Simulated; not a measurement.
# 1T-HfO2 under 2H-MoS2, AA': gap against displacement field D/eps0, fitted and tested on a withheld row

System: 1T-HfO2 under 2H-MoS2, AA', 2 O, 1 Hf, 2 S and 1 Mo in the cell. Cell as run: a = 3.167, b = 3.167, c = 46.421 Å, angles 90.0, 90.0, 120.0°, 6 atoms. From the study “The stack of 1T-HfO2 under 2H-MoS2, upper layer turned by 180° between two gates”.

Method: plane-wave DFT, LDA, built-in PAW; response to a displacement field between two gates. The program's warnings: xc potential rough in thin density. Spin-orbit coupling is left out, which matters for the bands of elements this heavy.

The smaller of the gaps on the path and on the k-mesh, counted as 0 under 0.03 eV.

Results; the value marked ? is withheld:

```csv
displacement field D/eps0 (V/nm),gap (eV)
-3.619,1.4748
-1.8095,1.4833
0,1.4901
1.8095,?
3.619,1.4991
5.4285,1.5017
```

What gap should the row at displacement field D/eps0 = 1.8095 V/nm hold? Fit a suitable law to the other rows.

**Law.** A field shifts band edges to first order where they sit on different layers and to second order through mixing, so the gap is fitted as a parabola in the field. In symbols, E_g = c0 + c1 D + c2 D², with gap in eV.

**Fit.** Least squares on 5 rows gives c0 = 1.49006, c1 = 0.0033696 and c2 = -2.2861e-4.

| displacement field D/eps0 (V/nm) | computed | fit | computed − fit |
| --- | --- | --- | --- |
| -3.619 | 1.4748 | 1.47487 | -0.00007 |
| -1.8095 | 1.4833 | 1.48321 | 0.00009 |
| 0 | 1.4901 | 1.49006 | 0.00004 |
| 3.619 | 1.4991 | 1.49926 | -0.00016 |
| 5.4285 | 1.5017 | 1.50162 | 0.00008 |

The linear term is 0.00337 eV per V/nm and the quadratic one -2.3e-4 eV per (V/nm)².

**Prediction.** At displacement field D/eps0 = 1.8095 V/nm the law predicts 1.49541 eV. The computed value is 1.4953 eV, 0.00011 below the prediction (under 0.1 % of it). The row lies between fitted rows, so this is an interpolation. The miss is about equal to the rms residual of the fit, 0.00010.

Measured cost of this study's runs, whether or not they are used above (LDA, HfMoS2O2, 6 atoms, k-mesh 30×30×1, cutoff 420 eV), all on 4 threads of AMD EPYC 9R45 (Zen 5), shared host:

| run | runs | wall time |
| --- | --- | --- |
| SCF, bands and DOS | 3 | 21 to 24 s each |
| SCF and bands | 3 | 23 to 26 s each |

[Logs are printed without paths, hosts, clocks, repeated set-up lines and the standing remarks that a program may print on its own settings, such as how far it seeks lower states.]

[Hosts, paths, dates, database ids (printed as entryN), source tags and the programs' standing remarks are cut or masked in the printed files.]

[Maps of the electrostatic potential energy from the program leave out the sawtooth potential of an applied field or a dipole correction, so their vacuum need not be flat; planar profiles and work functions include it.]
